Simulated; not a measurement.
# Glassy 61P2O5-28SrO-11Al2O3 (mol %) (97 atoms): from LDA to hybrid functionals, part 4 of 4

What does exact exchange change in glassy 61P2O5-28SrO-11Al2O3 (mol %) (97 atoms)?

Kohn-Sham DFT, PBE, PAW (set soft_2), plane waves.

The cell: 22 P, 5 Sr, 4 Al and 66 O. The quench rate of 500 K/ps is orders of magnitude faster than experiment. The network of bonds at the start is that of the classical potential that made the cell. Only the Γ point is sampled, in a cell whose shortest periodic width is 11 Å.

So far, density (g/cm³): step 10 (what the reference run shows) 2.78.

## Step 11: Structure statistics

Bonds and neighbours are counted at the geometry of the runs.

Density 2.78 g/cm³, 14.07 Å³ an atom.

Pair distribution functions g(r), in bins of 0.2 Å:

| r (Å) | total | O-O | O-P | O-Sr | O-Al | P-P | P-Sr |
| --- | --- | --- | --- | --- | --- | --- | --- |
| 1.40 | 0.95 | 0.00 | 3.10 | 0.00 | 0.00 | 0.00 | 0.00 |
| 1.60 | 3.36 | 0.00 | 10.75 | 0.00 | 0.73 | 0.00 | 0.00 |
| 1.80 | 0.54 | 0.00 | 0.25 | 0.00 | 8.29 | 0.00 | 0.00 |
| 2.00 | 0.12 | 0.00 | 0.00 | 0.00 | 2.11 | 0.00 | 0.00 |
| 2.20 | 0.00 | 0.00 | 0.00 | 0.00 | 0.00 | 0.00 | 0.00 |
| 2.40 | 1.56 | 3.08 | 0.00 | 1.89 | 0.00 | 0.00 | 0.00 |
| 2.60 | 1.41 | 2.60 | 0.06 | 2.65 | 0.00 | 0.00 | 0.00 |
| 2.80 | 0.49 | 0.77 | 0.05 | 1.67 | 0.00 | 0.00 | 0.00 |
| 3.00 | 0.94 | 1.22 | 0.25 | 0.92 | 0.00 | 3.64 | 0.00 |
| 3.20 | 0.76 | 0.71 | 0.58 | 0.00 | 0.38 | 2.05 | 0.96 |
| 3.40 | 0.70 | 0.61 | 0.98 | 0.15 | 0.69 | 0.00 | 0.41 |
| 3.60 | 1.11 | 0.79 | 1.72 | 1.27 | 1.43 | 0.17 | 1.50 |
| 3.80 | 1.19 | 0.71 | 1.81 | 0.92 | 1.70 | 0.78 | 3.77 |
| 4.00 | 1.17 | 0.83 | 1.69 | 0.72 | 1.79 | 0.57 | 2.44 |
| 4.20 | 1.11 | 0.82 | 1.44 | 1.11 | 2.33 | 0.89 | 1.10 |
| 4.40 | 0.98 | 1.00 | 0.78 | 0.84 | 0.96 | 1.75 | 1.78 |
| 4.60 | 1.00 | 1.17 | 0.63 | 1.79 | 0.20 | 1.59 | 0.69 |
| 4.80 | 1.16 | 1.48 | 0.75 | 1.64 | 0.62 | 1.26 | 0.21 |
| 5.00 | 1.02 | 1.19 | 0.76 | 1.11 | 0.90 | 1.17 | 1.40 |
| 5.20 | 0.99 | 1.09 | 0.81 | 1.04 | 0.53 | 1.00 | 1.29 |
| 5.40 | 1.00 | 1.00 | 0.96 | 0.96 | 1.27 | 1.16 | 0.84 |

Bonds by pair of elements; cutoffs follow the first minimum of g(r), held within bounds set by covalent radii, and pairs that aren't listed don't count as bonded:

| pair A-B | cutoff (Å) | bonds | mean length (Å) | spread (Å) | shortest (Å) | B about A | A about B |
| --- | --- | --- | --- | --- | --- | --- | --- |
| O-P | 2.08 | 89 | 1.54 | 0.05 | 1.46 | 1.35 | 4.04 |
| O-Sr | 3.23 | 31 | 2.69 | 0.184 | 2.42 | 0.47 | 6.2 |
| O-Al | 2.38 | 18 | 1.83 | 0.097 | 1.67 | 0.273 | 4.5 |

How many atoms have how many bonded neighbours:

| element | mean | 1 | 2 | 3 | 4 | 5 | 6 | 7 |
| --- | --- | --- | --- | --- | --- | --- | --- | --- |
| Al | 4.5 | 0 | 0 | 0 | 2 | 2 | 0 | 0 |
| O | 2.09 | 4 | 52 | 10 | 0 | 0 | 0 | 0 |
| P | 4.04 | 0 | 0 | 0 | 21 | 1 | 0 | 0 |
| Sr | 6.2 | 0 | 0 | 0 | 0 | 1 | 2 | 2 |

Oxygen atoms by the number of network formers (Si, P, Ge, B, Al, As, Ga) bound to them:

| network formers bound to O | O atoms | per cent |
| --- | --- | --- |
| 0 | 0 | 0 |
| 1 | 25 | 37.9 |
| 2 | 41 | 62.1 |

Network units: each former by its oxygen neighbours and how many of them bridge to another former:

| former | O neighbours | bridging O | atoms |
| --- | --- | --- | --- |
| P | 4 | 2 | 7 |
| P | 4 | 3 | 10 |
| P | 4 | 4 | 4 |
| P | 5 | 4 | 1 |
| Al | 4 | 4 | 2 |
| Al | 5 | 5 | 2 |

Rings of the network by King's shortest-path rule, up to 12 atoms, one path for each pair of neighbours; H, halogens, alkali and alkaline-earth atoms are left out, and the last column divides by all other atoms, bonded or not:

| ring size (atoms) | rings | per network atom |
| --- | --- | --- |
| 8 | 2 | 0.022 |
| 10 | 2 | 0.022 |
| 12 | 2 | 0.022 |

For some of the pairs, g(r) has its first main peak near 2.5 Å (O-O), 1.5 Å (O-P), 2.6 Å (O-Sr), 1.8 Å (O-Al) and 3.1 Å (P-P). Counting bonds as in the table, 50 % of Al atoms have 4 and as many 5, 79 % of O atoms have 2, 95 % of P atoms have 4 and 40 % of Sr atoms have 6 and as many 7 bonded neighbours. 62 % of the oxygens bridge two formers (P and Al) and 38 % are non-bridging. The commonest P unit has 4 oxygens, 3 of them shared with other formers (10 of 22 atoms). Rings of 8, 10 and 12 atoms are the most common (33 % each of those counted); sizes run from 8 to 12, where the search stops.

The surroundings of O51, which has 3 bonded neighbours where the commonest count for O is 2, nearest first, numbered as they follow in the input and with coordinates relative to it.

| atom | x | y | z | distance (Å) | bonds | Löwdin charge (e) | Fx | Fy | Fz (eV/Å) |
| --- | --- | --- | --- | --- | --- | --- | --- | --- | --- |
| O51 | 0.00 | 0.00 | 0.00 | 0.00 | 3 | -0.91 | -0.65 | 0.37 | 1.48 |
| P9 | 0.15 | -0.02 | -1.47 | 1.48 | 4 | 2.21 | 0.13 | -2.46 | 0.00 |
| O32 | 0.87 | 1.27 | -1.82 | 2.39 | 2 | -0.73 | 2.09 | 3.03 | -1.65 |
| O63 | 1.25 | -1.08 | -1.90 | 2.51 | 2 | -0.76 | -0.52 | -0.29 | 1.94 |
| Sr24 | 2.05 | -0.29 | 1.44 | 2.52 | 7 | 1.82 | 0.52 | -1.34 | -0.52 |
| O36 | -1.09 | -0.18 | -2.27 | 2.52 | 3 | -0.91 | -1.78 | -0.39 | -0.52 |
| O84 | 1.01 | -2.57 | 0.68 | 2.84 | 2 | -0.82 | -1.77 | -0.71 | 1.19 |
| Sr23 | -2.85 | 0.37 | -0.34 | 2.89 | 6 | 1.78 | 0.71 | -1.51 | 1.94 |
| O89 | -1.06 | -2.76 | -0.68 | 3.03 | 2 | -0.93 | -0.98 | -0.11 | -0.32 |
| P14 | -0.42 | -3.05 | 0.65 | 3.15 | 4 | 2.19 | 3.62 | 1.17 | -5.43 |
| O43 | -2.38 | -0.36 | 2.20 | 3.26 | 2 | -0.85 | -0.52 | 0.61 | -1.04 |
| O61 | -1.30 | -2.53 | 1.79 | 3.36 | 2 | -0.72 | -1.98 | -0.95 | 2.69 |

The column of bonds counts only the pairs O-P within 2.08 Å, O-Sr within 3.23 Å, O-Al within 2.38 Å; other neighbours, such as metal atoms beside each other in a compound, aren't counted, and periodic images can show an atom twice.

## Step 12: Results

| Item | Value |
| --- | --- |
| free energy per atom | -762.7657 eV/atom |
| pressure | 2.499 GPa |
| r.m.s. force component | 1.627 eV/Å |
| gap (highest filled to lowest empty level) | 0.9929 eV |
| wall time of the 7 DFT runs | 19 min |

What this shows: In order of size, the gap is 0.985 eV (PBEsol), 0.993 eV (PBE), 1.00 eV (LDA), 1.64 eV (r2SCAN), 2.73 eV (HSE06), 3.06 eV (B3LYP) and 3.51 eV (PBE0). Among the changes of functional, dispersion, potentials or spin set against this reference, functional PBE0 moves the forces most, by 337 meV/Å r.m.s. (21 %). The gap changes by +1.74 eV with HSE06.

Between filled and empty levels lie 0.993 eV (at Γ alone); a semilocal functional tends to put such gaps too low. In a disordered cell it changes from sample to sample, and tail or defect levels can set it. Counting bonds as in the table, 50 % of Al atoms have 4 and as many 5, 79 % of O atoms have 2, 95 % of P atoms have 4 and 40 % of Sr atoms have 6 and as many 7 bonded neighbours. 62 % of the oxygens bridge two formers (P and Al) and 38 % are non-bridging.

**Limits.** The force components of 1.6 eV/Å r.m.s. reflect the temperature of the frame as well as the gap between the generating potential and DFT. The pressure of 2.5 GPa is that of one thermal frame, in which the classical model's bond lengths enter as well as the volume, without the kinetic term.

Measured cost of this study's runs, whether or not they are used above (SCF and DOS, Sr5Al4P22O66, 97 atoms, k-mesh 1×1×1), all on 4 threads of Arm Neoverse V1, shared host:

| level | cutoff | wall time |
| --- | --- | --- |
| PBE | 420 eV | 27 s |
| HSE06 | 420 eV | 5.7 min |
| r2SCAN | 500 eV | 62 s |
| LDA | 420 eV | 28 s |
| PBE0 | 420 eV | 5.8 min |
| PBEsol | 420 eV | 27 s |
| B3LYP | 420 eV | 5.5 min |

[Hosts, paths, dates, database ids (printed as entryN), source tags and the programs' standing remarks are cut or masked in the printed files.]
